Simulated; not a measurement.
# Ionisation potential and electron affinity of PbO (honeycomb monolayer)

Wanted: ionisation potential and electron affinity of PbO (honeycomb monolayer) from density functionals and G0W0.

Calculated with an electronic-structure code; density functionals and G0W0, plane waves, PAW, Coulomb interaction cut off across the vacuum.

## 1. Set-up

The cell holds 2 atoms: 1 Pb and 1 O. Its edges and angles: a = 3.617 Å, b = 3.617 Å, c = 25.000 Å, α = 90.0°, β = 90.0°, γ = 120.0°. Vacuum lies along c.

The structure was relaxed with PBE. The runs that relaxed it are not among those shown. Spin-orbit coupling is left out unless a step names it. The default PAW set here is soft_2. Its files were made with PBE. The Coulomb interaction is cut off across the vacuum.

## 2. PBE, 6×6×1 mesh

The cheap functional maps the bands first; the places of the edges decide which points the dearer methods must see.

This step: DFT, PBE, plane waves, PAW.

input.yaml reads:

```yaml
crystal:
  lattice:
    - [3.616875005, 0.0, 0.0]
    - [-1.8084375025, 3.1323056367, 0.0]
    - [0.0, 0.0, 25.0]
  atoms:
    - { symbol: Pb, position: [0.3333333333, 0.6666666667, 0.4816239087] }
    - { symbol: O, position: [0.6666666667, 0.3333333333, 0.5183760913] }
  periodic: [true, true, false]
kpoints:
  mp_grid: { grid: [6, 6, 1] }
  band_path:
    path:
      - [0, 0, 0]
      - [0.5, 0, 0]
      - [0.3333333333333, 0.3333333333333, 0]
      - [0, 0, 0]
    npoints: 10
hamiltonian:
  xc: pbe
scf:
  occupations: { method: fermi_dirac, width: 0.02 }
  n_extra_bands: 4
output:
  eigenvalues: true
  forces: true
  stress: true
  write_density: true
  write_potential: true
  elf: true
  volumetric_format: npy
```

Command:

```
$ dft run input.yaml --threads 4 --pin off --max-ram 13824MiB --backend cpu --events-out ev --progress --plain --runs-dir out
```

Numbers of over 12 decimals in the logs are rounded to 6 here.

The log of the run:

```text
scf.n_extra_bands = 4 over 10 filled bands (N_el = 20.0): the run solves 14 bands
Engine: dft, aarch64-unknown-linux-gnu
Pseudopotentials: kind: paw
Pseudopotential: Pb, paw, valence charge 14, recommended cutoff 420 eV (normal), Pb.paw
Pseudopotential: O, paw, valence charge 6, recommended cutoff 420 eV (normal), O.paw
Functional definition: PBE
  parameter kappa = 0.804
  parameter beta = 0.066725
  exchange = pbe_x(kappa = kappa, mu = beta*pi^2/3)
  correlation = pbe_c(beta = beta)
Crystal: 2 atoms, lattice volume = 283.229 Å³
Basis set: ecut = 420 eV, 5507 PW (Γ), exchange–correlation on 50×50×360 points (8 copies of the dense FFT grid, shifted against one another)
Bands: 14, of which v1, the nominal top of the filled ones, is band 10 counted from 1 (9 counted from 0)
Symmetry: 6 space group operations
Space group: P3m1 (ITA 156), of the structure as read, at distance tolerance 6.6e-5 Å
k-points: 7 of 36 (time reversal used)
Non-local potential: Pb, projectors of the file, l = 0: 2, l = 1: 2, l = 2: 2, l = 3: 2
Non-local potential: O, projectors of the file, l = 0: 2, l = 1: 2, l = 2: 1
PAW form: soft (Blöchl's): semilocal exchange-correlation on the pseudo side does not see the compensation charge
PAW one-centre angular grid: Pb, 590 points (default); XC on 64 Gauss nodes
PAW one-centre angular grid: O, 110 points (default); XC on 64 Gauss nodes
Initial density: superposition of atomic densities (neutral atoms: chi_scale 0, normalization atom), corrected by the library's trained network
Initial wavefunctions: pseudopotential atomic-orbital guess
Functional: x = pbe(κ = 0.804, μ = 0.219515), c = pbe(β = 0.066725)
SCF iter   1: F=—  HF=-12472.898325 eV  |F-HF|=—  |Δ(HF+E_count)|=         —  Δρ=2.02e-3  dr2=1.72e-2  ethr=1.77e-3  ⟨swp⟩=10.7  Hψ=884  notcnv=0
preconditioner: auto → none  [insulator: Δε(μ)=1.837 eV  Ē_g=15.703 eV  σ=0.020 eV  W_gap=1.00  n_scr=12 (ndim 8)  ℏωp=9.9 eV  f_vac=0.801  D(μ)=0.00/eV (n_scr^D=0)  ε∞_Penn≈1.4]
SCF iter   2: F=—  HF=-12472.905187 eV  |F-HF|=—  |Δ(HF+E_count)|=   6.86e-3  Δρ=2.94e-3  dr2=5.52e-2  ethr=8.60e-5  ⟨swp⟩=3.9  Hψ=314  notcnv=0
SCF iter   3: F=—  HF=-12472.898287 eV  |F-HF|=—  |Δ(HF+E_count)|=   6.90e-3  Δρ=1.13e-3  dr2=4.74e-3  ethr=8.60e-5  ⟨swp⟩=4.9  Hψ=263  notcnv=0
SCF iter   4: F=—  HF=-12472.897920 eV  |F-HF|=—  |Δ(HF+E_count)|=   3.68e-4  Δρ=2.48e-4  dr2=1.70e-4  ethr=2.37e-5  ⟨swp⟩=3.9  Hψ=218  notcnv=0
SCF iter   5: F=—  HF=-12472.897975 eV  |F-HF|=—  |Δ(HF+E_count)|=   5.47e-5  Δρ=4.58e-5  dr2=8.36e-6  ethr=8.51e-7  ⟨swp⟩=3.1  Hψ=219  notcnv=0
SCF iter   6: F=—  HF=-12472.898003 eV  |F-HF|=—  |Δ(HF+E_count)|=   2.83e-5  Δρ=1.86e-5  dr2=6.62e-7  ethr=4.18e-8  ⟨swp⟩=3.7  Hψ=232  notcnv=0
SCF iter   7: F=-12472.898006 eV  HF=-12472.898006 eV  |F-HF|=7.57e-8  |Δ(HF+E_count)|=   2.77e-6  Δρ=4.13e-6  dr2=3.44e-8  ethr=5.00e-10  ⟨swp⟩=21.0  Hψ=1082  notcnv=0
SCF 1 converged in 7 iterations: F = -12472.898006 eV  dr2 = 3.44e-8
[...]
NSCF: frozen V_eff on 31 k-points
WARN: The output density's exchange-correlation potential varies sharply where the density is thin. Do not read a vacuum level from v_tot or v_xc, or from such a field of the output density. On a cell that repeats whose density bears no net charge and no dipole along the vacuum's axis use v_es (v_loc + v_h of the components); under efield.dipole_correction with no amplitude use v_es + v_field, which holds any externa [...]
SCF converged after 7 iterations
Free energy (F): -12472.898006 eV
Harris-Foulkes:  -12472.898006 eV  (|F-HF|=7.57e-8)
Internal energy: -12472.898006 eV  (E = F + TS)
E sigma→0 (E₀):  -12472.898006 eV
Fermi energy:    -4.884224 eV
--- Per-component energies (eV) ---
  E_band       = -325.311967
  E_kinetic    = 461.628689
  E_local      = -18949.163010  (includes V_loc(G=0)·N_el)
  E_nonlocal   = 398.739683
  E_hartree    = 9179.566951
  E_xc         = -293.509401
  E_vxc        = -225.112268  (∫ρ·V_xc dr)
  E_paw        = -10563.696834  (= ΣΔE_a)
  E_vpaw       = -370.536836  (= ΣTr[D̂ρ^β])
  E_aug_tail   = 0.002389  (compensation charges beyond the density's cutoff)
  E_ewald      = 7293.533528
  E_smearing   = -0.000000  (= −TS)
  E_closure    = 0.000000  (closes the sum)
  Σ components = -12472.898006   (vs F -12472.898006, Δ=0.00e0)
--- Forces (eV/Å), atoms counted from 1 ---
  atom   1  Pb     0.00000000    -0.00000000    -0.00233737
  atom   2  O      0.00000000     0.00000000     0.00221918
  max |Σ_I F_I| component: 1.18e-4 eV/Å
--- 2D stress c σ (N/m, compression-positive) ---
        0.031594      -0.000000       0.000000
       -0.000000       0.031594       0.000000
        0.000000       0.000000       0.000000
  P = ½ c Tr σ = 0.0316 N/m
--- Band table (eV; the first three rows and the last of 7) ---
  k-point 0: bands = [... 6 lower, -12.3097, -7.0755, -7.0755, -6.2554, -4.0207, -1.3580 (-1.4094°), -0.3831, 0.8646]
  k-point 1: bands = [... 6 lower, -12.3000, -7.7425, -7.2822, -5.9275, -3.3119, -0.9473 (-0.9928°), -0.1348, 0.1942]
  k-point 2: bands = [... 6 lower, -12.4908, -8.1309, -7.6865, -5.8231, -2.7366, -1.3827 (-1.3826°), 0.3376, 1.2564]
  k-point 6: bands = [... 6 lower, -12.6252, -9.1172, -7.3230, -5.9054, -2.0634, -1.1761, -0.2710, 2.8095]
  ° read free of the cell's end (the report's vacuum.weakly_bound_levels)
```

Wall time 2.6 s (4 threads of Arm Neoverse V1, shared host); peak memory 0.49 GiB; 9.6 s of CPU time.

This step gave:

```yaml
filled_bands: 10
gap: 1.764 eV
valence_top_at: k = (0.200, 0.200, 0.000)
conduction_bottom_at: Γ
least_direct_gap: 2.235 eV
cell_height: 25 Å
thickness_between_outer_atoms: 0.9188 Å
ionisation_potential_top_face: 7.109 eV
electron_affinity_top_face: 5.345 eV
```

The gap is indirect, with the least direct gap 0.47 eV higher.

The planar mean of the electrostatic potential energy by height above the sheet's middle:

height above the sheet's middle (Å), planar mean of the electrostatic potential energy (eV) and a bar from the least value:
```
     -7.0       -1.3 #########################
     -6.5       -1.3 #########################
     -6.0       -1.3 #########################
     -5.5       -1.3 #########################
     -5.0       -1.3 #########################
     -4.5       -1.3 #########################
     -4.0       -1.3 #########################
     -3.5       -1.3 #########################
     -3.0       -1.4 #########################
     -2.5       -1.6 #########################
     -2.0       -2.3 ########################
     -1.5       -4.7 ###################
     -1.0      -12.5 ######
     -0.5      -15.3 #
      0.0      -15.8 
      0.5      -10.4 ##########
      1.0       -2.6 #######################
      1.5        0.7 #############################
      2.0        1.2 ##############################
      2.5        1.3 ##############################
      3.0        1.3 ##############################
      3.5        1.3 ##############################
      4.0        1.3 ##############################
      4.5        1.3 ##############################
      5.0        1.3 ##############################
      5.5        1.3 ##############################
      6.0        1.3 ##############################
      6.5        1.3 ##############################
      7.0        1.3 ##############################
```

## 3. r2SCAN, 9×9×1 mesh

r2SCAN sits between gradient functionals and hybrids in what it does to gaps, at little more than semilocal cost.

This step: DFT, r2SCAN, plane waves, PAW.

input.yaml reads:

```yaml
crystal:
  lattice:
    - [3.616875005, 0.0, 0.0]
    - [-1.8084375025, 3.1323056367, 0.0]
    - [0.0, 0.0, 25.0]
  atoms:
    - { symbol: Pb, position: [0.3333333333, 0.6666666667, 0.4816239087] }
    - { symbol: O, position: [0.6666666667, 0.3333333333, 0.5183760913] }
  periodic: [true, true, false]
kpoints:
  mp_grid: { grid: [9, 9, 1] }
  band_path:
    path:
      - [0.0, 0.0, 0.0]
      - [0.5, 0.0, 0.0]
      - [0.3333333333, 0.3333333333, 0.0]
      - [0.2, 0.2, 0.0]
    npoints: 1
hamiltonian:
  xc: r2scan
scf:
  occupations: { method: fixed }
  n_extra_bands: 4
output:
  eigenvalues: true
  forces: true
  stress: true
```

The log of the run:

```text
[...]
Crystal: 2 atoms, lattice volume = 283.229 Å³
Basis set: ecut = 500 eV, 7303 PW (Γ), exchange–correlation on 108×108×768 points (64 copies of the dense FFT grid, shifted against one another)
Bands: 14, of which v1, the nominal top of the filled ones, is band 10 counted from 1 (9 counted from 0)
Symmetry: 6 space group operations
[...]
k-points: 12 of 81 (time reversal used)
[...]
SCF iter   1: F=—  HF=-12488.461473 eV  |F-HF|=—  |Δ(HF+E_count)|=         —  Δρ=4.38e-3  dr2=8.20e-2  dr2_τ=4.90e-2  ethr=1.77e-3  ⟨swp⟩=6.5  Hψ=1064  notcnv=0  defer=24
[...]
SCF iter   8: F=-12488.474635 eV  HF=-12488.474635 eV  |F-HF|=5.32e-9  |Δ(HF+E_count)|=   3.77e-8  Δρ=2.49e-6  dr2=1.23e-8  dr2_τ=2.69e-9  ethr=5.00e-10  ⟨swp⟩=19.2  Hψ=1524  notcnv=0
SCF 1 converged in 8 iterations: F = -12488.474635 eV  dr2 = 1.23e-8
[...]
NSCF: frozen V_eff on 4 k-points
SCF converged after 8 iterations
Free energy (F): -12488.474635 eV
[...]
Internal energy: -12488.474635 eV  (E = F + TS)
E sigma→0 (E₀):  -12488.474635 eV
Fermi energy:    -6.083131 eV
[...]
--- Forces (eV/Å), atoms counted from 1 ---
  atom   1  Pb    -0.00000000    -0.00000000     0.26398812
  atom   2  O     -0.00000000     0.00000000    -0.26394922
  max |Σ_I F_I| component: 3.89e-5 eV/Å
--- 2D stress c σ (N/m, compression-positive) ---
       -1.361646      -0.000000      -0.000000
        0.000000      -1.361646       0.000000
        0.000000       0.000000       0.000000
  P = ½ c Tr σ = -1.3616 N/m
--- Band table (eV; the first three rows and the last of 12) ---
  k-point 0: bands = [... 6 lower, -12.7187, -7.3942, -7.3942, -6.5346, -3.9251, -1.1585, -0.2062, 1.1670]
  k-point 1: bands = [... 6 lower, -12.7018, -7.7814, -7.4928, -6.3309, -3.5637, -0.9686, -0.0299, 1.0350]
  k-point 2: bands = [... 6 lower, -12.7178, -8.2853, -7.7391, -6.1407, -2.7652, -0.7305 (-0.7359°), -0.3203, 0.5829]
  k-point 11: bands = [... 6 lower, -12.9819, -9.4384, -7.6619, -6.1789, -1.9378, -1.0033, -0.0542, 3.2111]
  ° read free of the cell's end (the report's vacuum.weakly_bound_levels)
```

Elapsed: 6.4 s, on 4 threads; peak memory 0.96 GiB.

Numbers from this step:

```yaml
gap: 2.148 eV
valence_top_at: k = (0.200, 0.200, 0.000)
conduction_bottom_at: Γ
least_direct_gap: 2.609 eV
cell_height: 25 Å
thickness_between_outer_atoms: 0.9188 Å
ionisation_potential_top_face: 7.431 eV
electron_affinity_top_face: 5.282 eV
```

The gap stands +0.38 eV against PBE.

## 4. HSE06, 6×6×1 mesh

The screened hybrid is the usual rung above semilocal functionals: a quarter of exact exchange, cut off beyond a few ångström.

This step: DFT, HSE06, plane waves, PAW.

input.yaml, as its differences from that of step 3:

```diff
@@ -10,3 +10,3 @@
 kpoints:
-  mp_grid: { grid: [9, 9, 1] }
+  mp_grid: { grid: [6, 6, 1] }
   band_path:
@@ -19,3 +19,3 @@
 hamiltonian:
-  xc: r2scan
+  xc: hse06
 scf:
@@ -23,5 +23,4 @@
   n_extra_bands: 4
+  convergence: { dr2_threshold: 1.0e-10 }
 output:
   eigenvalues: true
-  forces: true
-  stress: true
```

The log of the run:

```text
[...]
davidson cushion auto → on  (no smearing: the cushion is to keep the highest requested band from converging to the state above it; pin scf.eigensolver.cushion to override)
Crystal: 2 atoms, lattice volume = 283.229 Å³
Basis set: ecut = 420 eV, 5507 PW (Γ)
Bands: 14, of which v1, the nominal top of the filled ones, is band 10 counted from 1 (9 counted from 0)
Symmetry: 6 space group operations
[...]
k-points: 7 of 36 (time reversal used)
[...]
--- Band table (eV; the first three rows and the last of 7) ---
  k-point 0: bands = [... 6 lower, -13.3609, -8.0046, -8.0046, -7.1613, -3.8513, -1.3721, -0.4223, 1.0055]
  k-point 1: bands = [... 6 lower, -13.3468, -8.7357, -8.2280, -6.7897, -3.0936, -0.9420, -0.0539, 0.4892]
  k-point 2: bands = [... 6 lower, -13.5642, -9.1733, -8.6629, -6.6040, -2.4829, -1.0747, 0.3833, 1.2682]
  k-point 6: bands = [... 6 lower, -13.7065, -10.1574, -8.4668, -6.4980, -1.8172, -0.8801, 0.2770, 2.9906]
  the weakly bound empty levels are not read free of the cell's end (exact_exchange)
[key lines of the parts left out:]
Free energy (F): -12476.029516 eV
Fermi energy:    -6.498029 eV
```

Wall time 61 s (4 threads); peak memory 1.6 GiB.

This step gave:

- gap: 2.647 eV
- valence top at: K
- conduction bottom at: Γ
- least direct gap: 3.310 eV
- ionisation potential (top face): 7.917 eV
- electron affinity (top face): 5.271 eV

The gap stands +0.88 eV against PBE, and the valence top moves to (0.333, 0.333, 0.000).

## 5. PBE0, 6×6×1 mesh

PBE0 keeps its quarter of exact exchange at all distances, which suits crystals with ε∞ near 4 best.

This step: DFT, PBE0, plane waves, PAW.

input.yaml, as its differences from that of step 4:

```diff
@@ -19,3 +19,3 @@
 hamiltonian:
-  xc: hse06
+  xc: pbe0
 scf:
@@ -23,3 +23,2 @@
   n_extra_bands: 4
-  convergence: { dr2_threshold: 1.0e-10 }
 output:
```

The log of the run:

```text
[...]
Crystal: 2 atoms, lattice volume = 283.229 Å³
Basis set: ecut = 420 eV, 5507 PW (Γ)
Bands: 14, of which v1, the nominal top of the filled ones, is band 10 counted from 1 (9 counted from 0)
Symmetry: 6 space group operations
[...]
k-points: 7 of 36 (time reversal used)
[...]
SCF iter   1: F=—  HF=-12472.900370 eV  |F-HF|=—  |Δ(HF+E_count)|=         —  Δρ=2.07e-3  dr2=1.84e-2  ethr=1.77e-3  ⟨swp⟩=16.3  Hψ=585  notcnv=0
[...]
--- Band table (eV; the first three rows and the last of 7) ---
  k-point 0: bands = [... 6 lower, -13.7818, -8.3907, -8.3907, -7.5655, -3.5235, -1.2560, -0.2936, 1.1770]
  k-point 1: bands = [... 6 lower, -13.7667, -9.1372, -8.6159, -7.1846, -2.7570, -0.8207, 0.0982, 0.8080]
  k-point 2: bands = [... 6 lower, -13.9827, -9.5824, -9.0538, -6.9898, -2.1441, -0.7328, 0.5082, 1.4160]
  k-point 6: bands = [... 6 lower, -14.1237, -10.5721, -8.8703, -6.8677, -1.4711, -0.5309, 0.6528, 3.2625]
  the weakly bound empty levels are not read free of the cell's end (exact_exchange)
[key lines of the parts left out:]
Free energy (F): -12473.075735 eV
Fermi energy:    -6.867724 eV
```

Run time: 58 s. Hardware: 4 threads; peak memory 1.6 GiB; 3.7 min of CPU time.

Numbers from this step:

```
gap                             : 3.344 eV
valence top at                  : K
conduction bottom at            : Γ
least direct gap                : 4.042 eV
ionisation potential (top face) : 8.292 eV
electron affinity (top face)    : 4.948 eV
```

The gap stands +1.58 eV against PBE, and the valence top moves to (0.333, 0.333, 0.000).

## 6. G0W0@PBE, 71 bands, 6×6×1 mesh

Now the one-shot GW correction: screening in the RPA, then the self-energy of the levels asked for.

This step: G0W0 on PBE, plane waves, PAW.

input.yaml reads:

```yaml
crystal:
  lattice:
    - [3.616875005, 0.0, 0.0]
    - [-1.8084375025, 3.1323056367, 0.0]
    - [0.0, 0.0, 25.0]
  atoms:
    - { symbol: Pb, position: [0.3333333333, 0.6666666667, 0.4816239087] }
    - { symbol: O, position: [0.6666666667, 0.3333333333, 0.5183760913] }
  periodic: [true, true, false]
kpoints:
  mp_grid: { grid: [6, 6, 1] }
hamiltonian:
  xc: pbe
scf:
  occupations: { method: fixed }
gw:
  n_empty_bands: 61
  ecut_chi: 21.0
  qp_bands: [v2, c2]
  qp_kpoints: band_edges
  screening: { model: contour_deformation }
```

The log of the run:

```text
[...]
Crystal: 2 atoms, lattice volume = 283.229 Å³
Basis set: ecut = 420 eV, 5507 PW (Γ)
Bands: 14, of which v1, the nominal top of the filled ones, is band 10 counted from 1 (9 counted from 0)
Symmetry: 6 space group operations
[...]
k-points: 7 of 36 (time reversal used)
[...]
1    12     -0.9472    -1.2035    -0.9012    -2.3297  0.8969    -0.7213    -0.7222  root
[...]
6     9     -7.3229   -23.8152     4.7980   -18.2454  0.6420    -8.1119    -8.0947  root
     6    10     -5.9054   -20.2901     2.4482   -17.3313  0.7472    -6.4242    -6.4159  root
     6    11     -2.0634    -9.8541    -2.5300   -13.4291  0.7608    -0.9697    -1.0184  root
     6    12     -1.1762    -8.3535    -2.6922   -12.1089  0.7398    -0.1063    -0.1130  root
[key lines of the parts left out:]
SCF converged after 7 iterations
Free energy (F): -12472.898046 eV
Fermi energy:    -5.787130 eV
```

It took 12 s on 4 threads; peak memory 0.66 GiB.

This step gave:

```yaml
bands_summed: 71
plane_waves_in_the_screening_matrix: 73
g0w0_gap_on_the_mesh: 3.231 eV
k_of_the_valence_top: 0.3333, 0.3333, 0
k_of_the_conduction_bottom: 0, 0, 0
starting_gap_on_the_mesh: 1.766 eV
least_direct_g0w0_gap_on_the_computed_points: 3.855 eV
```

The gap on the mesh goes from 1.77 eV to 3.23 eV, a correction of +1.46 eV, though a band edge has moved to another state.

[end of part 1 of 2]

[Paths, hosts, dates, memory and timing lines, banners, echoed tables and standing remarks are left out of the program output.]

[Logs are printed without paths, hosts, clocks, repeated set-up lines and the standing remarks that a program may print on its own settings, such as how far it seeks lower states.]

[Runs of the session that timed out or met a known fault of the program may be left out.]

[Cells called generated may have been cut or substituted from an entry of the Crystallography Open Database or the Materials Project.]

[Hosts, paths, dates, database ids (printed as entryN), source tags and the programs' standing remarks are cut or masked in the printed files.]
